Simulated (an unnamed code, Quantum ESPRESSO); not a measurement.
# Mode couplings of TiHg (P4/mmm) in a second program, part 3 of 6

Each step names its level of theory.

So far, highest frequency, solved or plainly interpolated (cm⁻¹): step 4 (phonons and couplings with ph.x: Fermi–Dirac smearing of …) 234. The relaxed cell has a = 2.965, c = 4.066 Å (conventional setting).

**5. Ground state with pw.x**

Level of this step: DFT PBEsol, scalar-relativistic, plane waves, GBRV ultrasoft pseudopotentials (Quantum ESPRESSO).

ph.x needs a tightly converged ground state on the same k mesh; the cell is that of the step before.

The input, pw.in:

```
 &control
    calculation='scf',
    prefix='x',
    outdir='./tmp',
    pseudo_dir='./pseudo',
    tprnfor=.true.,
    tstress=.true.,
 /
 &system
    ibrav=6,
    celldm(1)=5.60269896,
    celldm(3)=1.37135421,
    nat=2,
    ntyp=2,
    ecutwfc=35.0,
    ecutrho=280.0,
    occupations='smearing',
    smearing='fd',
    degauss=0.00734986,
    nbnd=22,
    nspin=2,
    starting_magnetization(1)=0.031,
 /
 &electrons
    conv_thr=1.0d-11,
    mixing_beta=0.5,
 /
ATOMIC_SPECIES
 Ti     47.8670  Ti.upf
 Hg    200.5920  Hg.upf
ATOMIC_POSITIONS crystal
 Ti     0.500000000   0.500000000   0.500000000
 Hg     0.000000000   0.000000000   0.000000000
K_POINTS automatic
 8 8 6 0 0 0
```

Run with:

```
$ OMP_NUM_THREADS=1 mpirun -n 4 pw.x -nk 4 -in pw.in > pw.x.log
```

Log:

```text
[banner, memory and clock lines left out]
Program PWSCF v.7.5

     G-vector sticks info

     bravais-lattice index     =            6
     lattice parameter (alat)  =       5.6027  a.u.
     unit-cell volume          =     241.1801 (a.u.)^3
     number of atoms/cell      =            2
     number of atomic types    =            2
     number of electrons       =        24.00
     number of Kohn-Sham states=           22
     kinetic-energy cutoff     =      35.0000  Ry
     charge density cutoff     =     280.0000  Ry
     scf convergence threshold =      1.0E-11
     mixing beta               =       0.5000
     number of iterations used =            8  plain     mixing
     Exchange-correlation= SLA  PW   PSX  PSC
                           (   1   4  10   8   0   0   0)

     celldm(1)=   5.602699  celldm(2)=   0.000000  celldm(3)=   1.371354
     celldm(4)=   0.000000  celldm(5)=   0.000000  celldm(6)=   0.000000

     crystal axes: (cart. coord. in units of alat)
               a(1) = (   1.000000   0.000000   0.000000 )
               a(2) = (   0.000000   1.000000   0.000000 )
               a(3) = (   0.000000   0.000000   1.371354 )

     reciprocal axes: (cart. coord. in units 2 pi/alat)
               b(1) = (  1.000000  0.000000  0.000000 )
               b(2) = (  0.000000  1.000000  0.000000 )
               b(3) = (  0.000000  0.000000  0.729206 )

     PseudoPot. # 1 for Ti read from file:
     ./pseudo/Ti.upf
     Pseudo is Ultrasoft + core correction, Zval = 12.0
     Using radial grid of  851 points,  6 beta functions with:
                l(1) =   0
                l(2) =   0
                l(3) =   1
                l(4) =   1
                l(5) =   2
                l(6) =   2
     Q(r) pseudized with  6 coefficients,  rinner =    1.000   1.000   1.000
                                                       1.000   1.000

     PseudoPot. # 2 for Hg read from file:
     ./pseudo/Hg.upf
     Pseudo is Ultrasoft + core correction, Zval = 12.0
     Using radial grid of  985 points,  6 beta functions with:
                l(1) =   0
                l(2) =   0
                l(3) =   1
                l(4) =   1
                l(5) =   2
                l(6) =   2
     Q(r) pseudized with  8 coefficients,  rinner =    2.000   2.000   2.000
                                                       2.000   2.000

     atomic species   valence    mass     pseudopotential
     Ti               12.00    47.86700     Ti( 1.00)
     Hg               12.00   200.59200     Hg( 1.00)

     Starting magnetic structure
     atomic species   magnetization
     Ti              0.031
     Hg              0.000

     16 Sym. Ops., with inversion, found

   Cartesian axes

     site n.     atom                  positions (alat units)
         1        Ti     tau(   1) = (   0.5000000   0.5000000   0.6856771  )
         2        Hg     tau(   2) = (   0.0000000   0.0000000   0.0000000  )

     number of k points=    60  Fermi-Dirac smearing, width (Ry)=  0.0073
                       cart. coord. in units 2pi/alat
        k(    1) = (   0.0000000   0.0000000   0.0000000), wk =   0.0026042
        k(    2) = (   0.0000000   0.0000000   0.1215344), wk =   0.0052083
        k(    3) = (   0.0000000   0.0000000   0.2430687), wk =   0.0052083
        k(    4) = (   0.0000000   0.0000000  -0.3646031), wk =   0.0026042
        k(    5) = (   0.0000000   0.1250000   0.0000000), wk =   0.0104167
        k(    6) = (   0.0000000   0.1250000   0.1215344), wk =   0.0208333
        k(    7) = (   0.0000000   0.1250000   0.2430687), wk =   0.0208333
        k(    8) = (   0.0000000   0.1250000  -0.3646031), wk =   0.0104167
        k(    9) = (   0.0000000   0.2500000   0.0000000), wk =   0.0104167
        k(   10) = (   0.0000000   0.2500000   0.1215344), wk =   0.0208333
        k(   11) = (   0.0000000   0.2500000   0.2430687), wk =   0.0208333
        k(   12) = (   0.0000000   0.2500000  -0.3646031), wk =   0.0104167
        k(   13) = (   0.0000000   0.3750000   0.0000000), wk =   0.0104167
        k(   14) = (   0.0000000   0.3750000   0.1215344), wk =   0.0208333
        k(   15) = (   0.0000000   0.3750000   0.2430687), wk =   0.0208333
        k(   16) = (   0.0000000   0.3750000  -0.3646031), wk =   0.0104167
[...]
k(   53) = (   0.3750000  -0.5000000   0.0000000), wk =   0.0104167
        k(   54) = (   0.3750000  -0.5000000   0.1215344), wk =   0.0208333
        k(   55) = (   0.3750000  -0.5000000   0.2430687), wk =   0.0208333
        k(   56) = (   0.3750000  -0.5000000  -0.3646031), wk =   0.0104167
        k(   57) = (  -0.5000000  -0.5000000   0.0000000), wk =   0.0026042
        k(   58) = (  -0.5000000  -0.5000000   0.1215344), wk =   0.0052083
        k(   59) = (  -0.5000000  -0.5000000   0.2430687), wk =   0.0052083
        k(   60) = (  -0.5000000  -0.5000000  -0.3646031), wk =   0.0026042

     Dense  grid:    19081 G-vectors     FFT dimensions: (  30,  30,  45)

     Smooth grid:     6809 G-vectors     FFT dimensions: (  24,  24,  30)

     Check: negative core charge=   -0.000003
     Generating pointlists ...
     new r_m :   0.4063 (alat units)  2.2764 (a.u.) for type    1
     new r_m :   0.4063 (alat units)  2.2764 (a.u.) for type    2

     Initial potential from superposition of free atoms

     starting charge      22.9999, renormalised to      24.0000

     negative rho (up, down):  8.948E-04 8.406E-04
     Starting wfcs are   19 randomized atomic wfcs +    3 random wfcs

     Self-consistent Calculation

     iteration #  1     ecut=    35.00 Ry     beta= 0.50
     Davidson diagonalization with overlap
     ethr =  1.00E-02,  avg # of iterations =  5.5

     negative rho (up, down):  3.164E-04 4.439E-04

     total energy              =    -224.52757562 Ry
     estimated scf accuracy    <       3.82174259 Ry

     total magnetization       =     0.29 Bohr mag/cell
     absolute magnetization    =     0.30 Bohr mag/cell

     iteration #  2     ecut=    35.00 Ry     beta= 0.50
     Davidson diagonalization with overlap
     ethr =  1.00E-02,  avg # of iterations =  2.5

     negative rho (up, down):  5.447E-04 6.449E-04

     total energy              =    -226.12154478 Ry
     estimated scf accuracy    <       5.91922531 Ry

     total magnetization       =     0.02 Bohr mag/cell
     absolute magnetization    =     0.02 Bohr mag/cell

     iteration #  3     ecut=    35.00 Ry     beta= 0.50
     Davidson diagonalization with overlap
[...]
absolute magnetization    =     0.20 Bohr mag/cell

     iteration #  6     ecut=    35.00 Ry     beta= 0.50
     Davidson diagonalization with overlap
     ethr =  1.89E-05,  avg # of iterations =  1.7

     negative rho (up, down):  4.462E-04 6.050E-04

     total energy              =    -226.69234247 Ry
     estimated scf accuracy    <       0.00018896 Ry

     total magnetization       =     0.20 Bohr mag/cell
     absolute magnetization    =     0.20 Bohr mag/cell

     iteration #  7     ecut=    35.00 Ry     beta= 0.50
     Davidson diagonalization with overlap
     ethr =  7.87E-07,  avg # of iterations =  3.5

     negative rho (up, down):  4.451E-04 6.034E-04

     total energy              =    -226.69239133 Ry
     estimated scf accuracy    <       0.00000516 Ry

     total magnetization       =     0.20 Bohr mag/cell
     absolute magnetization    =     0.20 Bohr mag/cell

     iteration #  8     ecut=    35.00 Ry     beta= 0.50
     Davidson diagonalization with overlap
     ethr =  2.15E-08,  avg # of iterations =  3.2

     negative rho (up, down):  4.451E-04 6.043E-04

     total energy              =    -226.69239397 Ry
     estimated scf accuracy    <       0.00000940 Ry

     total magnetization       =     0.20 Bohr mag/cell
     absolute magnetization    =     0.21 Bohr mag/cell

     iteration #  9     ecut=    35.00 Ry     beta= 0.50
     Davidson diagonalization with overlap
     ethr =  2.15E-08,  avg # of iterations =  2.0

     negative rho (up, down):  4.435E-04 6.062E-04

     total energy              =    -226.69239760 Ry
     estimated scf accuracy    <       0.00000066 Ry

     total magnetization       =     0.21 Bohr mag/cell
     absolute magnetization    =     0.21 Bohr mag/cell

     iteration # 10     ecut=    35.00 Ry     beta= 0.50
     Davidson diagonalization with overlap
     ethr =  2.77E-09,  avg # of iterations =  2.0

     negative rho (up, down):  4.441E-04 6.052E-04

     total energy              =    -226.69239717 Ry
     estimated scf accuracy    <       0.00000152 Ry

     total magnetization       =     0.22 Bohr mag/cell
     absolute magnetization    =     0.22 Bohr mag/cell

     iteration # 11     ecut=    35.00 Ry     beta= 0.50
     Davidson diagonalization with overlap
     ethr =  2.77E-09,  avg # of iterations =  1.0

     negative rho (up, down):  4.319E-04 6.177E-04

     total energy              =    -226.69238809 Ry
     estimated scf accuracy    <       0.00000117 Ry

     total magnetization       =     0.21 Bohr mag/cell
     absolute magnetization    =     0.22 Bohr mag/cell

     iteration # 12     ecut=    35.00 Ry     beta= 0.50
     Davidson diagonalization with overlap
     ethr =  2.77E-09,  avg # of iterations =  2.4

     negative rho (up, down):  3.975E-04 6.510E-04

     total energy              =    -226.69228781 Ry
     estimated scf accuracy    <       0.00000079 Ry

     total magnetization       =     0.24 Bohr mag/cell
     absolute magnetization    =     0.25 Bohr mag/cell

     iteration # 13     ecut=    35.00 Ry     beta= 0.50
     Davidson diagonalization with overlap
     ethr =  2.77E-09,  avg # of iterations =  3.4

     negative rho (up, down):  4.316E-04 6.173E-04

     total energy              =    -226.69226847 Ry
     estimated scf accuracy    <       0.00000049 Ry

     total magnetization       =     0.33 Bohr mag/cell
     absolute magnetization    =     0.33 Bohr mag/cell

     iteration # 14     ecut=    35.00 Ry     beta= 0.50
     Davidson diagonalization with overlap
     ethr =  2.03E-09,  avg # of iterations =  3.5

     negative rho (up, down):  3.578E-04 6.888E-04

     total energy              =    -226.69177784 Ry
     estimated scf accuracy    <       0.00000136 Ry

     total magnetization       =     0.24 Bohr mag/cell
     absolute magnetization    =     0.25 Bohr mag/cell

     iteration # 15     ecut=    35.00 Ry     beta= 0.50
     Davidson diagonalization with overlap
     ethr =  2.03E-09,  avg # of iterations =  4.2

     negative rho (up, down):  3.896E-04 6.578E-04

     total energy              =    -226.69232625 Ry
     estimated scf accuracy    <       0.00000102 Ry

     total magnetization       =     0.42 Bohr mag/cell
     absolute magnetization    =     0.42 Bohr mag/cell

     iteration # 16     ecut=    35.00 Ry     beta= 0.50
     Davidson diagonalization with overlap
     ethr =  2.03E-09,  avg # of iterations =  3.4

     negative rho (up, down):  3.773E-04 6.696E-04

     total energy              =    -226.69242265 Ry
     estimated scf accuracy    <       0.00000031 Ry

     total magnetization       =     0.35 Bohr mag/cell
     absolute magnetization    =     0.35 Bohr mag/cell

     iteration # 17     ecut=    35.00 Ry     beta= 0.50
     Davidson diagonalization with overlap
     ethr =  1.28E-09,  avg # of iterations =  2.8

     negative rho (up, down):  3.754E-04 6.714E-04

     total energy              =    -226.69243928 Ry
     estimated scf accuracy    <          9.8E-09 Ry

     total magnetization       =     0.37 Bohr mag/cell
     absolute magnetization    =     0.38 Bohr mag/cell

     iteration # 18     ecut=    35.00 Ry     beta= 0.50
     Davidson diagonalization with overlap
     ethr =  4.08E-11,  avg # of iterations =  3.1

     negative rho (up, down):  3.752E-04 6.717E-04

     total energy              =    -226.69243970 Ry
     estimated scf accuracy    <          4.0E-10 Ry

     total magnetization       =     0.38 Bohr mag/cell
     absolute magnetization    =     0.38 Bohr mag/cell

     iteration # 19     ecut=    35.00 Ry     beta= 0.50
     Davidson diagonalization with overlap
     ethr =  1.68E-12,  avg # of iterations =  2.5

     negative rho (up, down):  3.750E-04 6.719E-04

     total energy              =    -226.69243971 Ry
     estimated scf accuracy    <          7.2E-11 Ry

     total magnetization       =     0.38 Bohr mag/cell
     absolute magnetization    =     0.38 Bohr mag/cell

     iteration # 20     ecut=    35.00 Ry     beta= 0.50
     Davidson diagonalization with overlap
     ethr =  3.01E-13,  avg # of iterations =  3.0

     negative rho (up, down):  3.750E-04 6.719E-04

     Magnetic moment per site  (integrated on atomic sphere of radius R)
     atom   1 (R=0.406)  charge= 10.5025  magn=  0.3062
     atom   2 (R=0.406)  charge= 10.4118  magn=  0.0051

     End of self-consistent calculation

     Number of k-points >= 100: set verbosity='high' to print the bands.

     the Fermi energy is    14.6442 ev

!    total energy              =    -226.69243972 Ry
     estimated scf accuracy    <          7.2E-14 Ry
     smearing contrib. (-TS)   =      -0.00514689 Ry
     internal energy E=F+TS    =    -226.68729283 Ry

     The total energy is F=E-TS. E is the sum of the following terms:
     one-electron contribution =     -38.82726249 Ry
     hartree contribution      =      37.19483139 Ry
     xc contribution           =     -56.68808447 Ry
     ewald contribution        =    -168.36677726 Ry

     total magnetization       =     0.38 Bohr mag/cell
     absolute magnetization    =     0.38 Bohr mag/cell

     convergence has been achieved in  20 iterations

     negative rho (up, down):  3.750E-04 6.719E-04

     Forces acting on atoms (cartesian axes, Ry/au):

     atom    1 type  1   force =     0.00000000    0.00000000    0.00000000
     atom    2 type  2   force =     0.00000000    0.00000000    0.00000000

     Total force =     0.000000     Total SCF correction =     0.000000

     Computing stress (Cartesian axis) and pressure

     negative rho (up, down):  3.750E-04 6.719E-04
          total   stress  (Ry/bohr**3)                   (kbar)     P=        1.88
   0.00004401   0.00000000   0.00000000            6.47        0.00        0.00
   0.00000000   0.00004401   0.00000000            0.00        6.47        0.00
   0.00000000   0.00000000  -0.00004977            0.00        0.00       -7.32

     XML data file, charge density, pseudopotentials, collected wavefunctions
```

This step gave:

```yaml
pressure: 0.1873 GPa
```

With these potentials, mesh and smearing the cell is at 0.19 GPa.

(Continued in part 4 of 6.)

[Logs are printed without paths, hosts, clocks, repeated set-up lines and the standing remarks that a program may print on its own settings, such as how far it seeks lower states.]

[Hosts, paths, dates, database ids (printed as entryN), source tags and the programs' standing remarks are cut or masked in the printed files.]
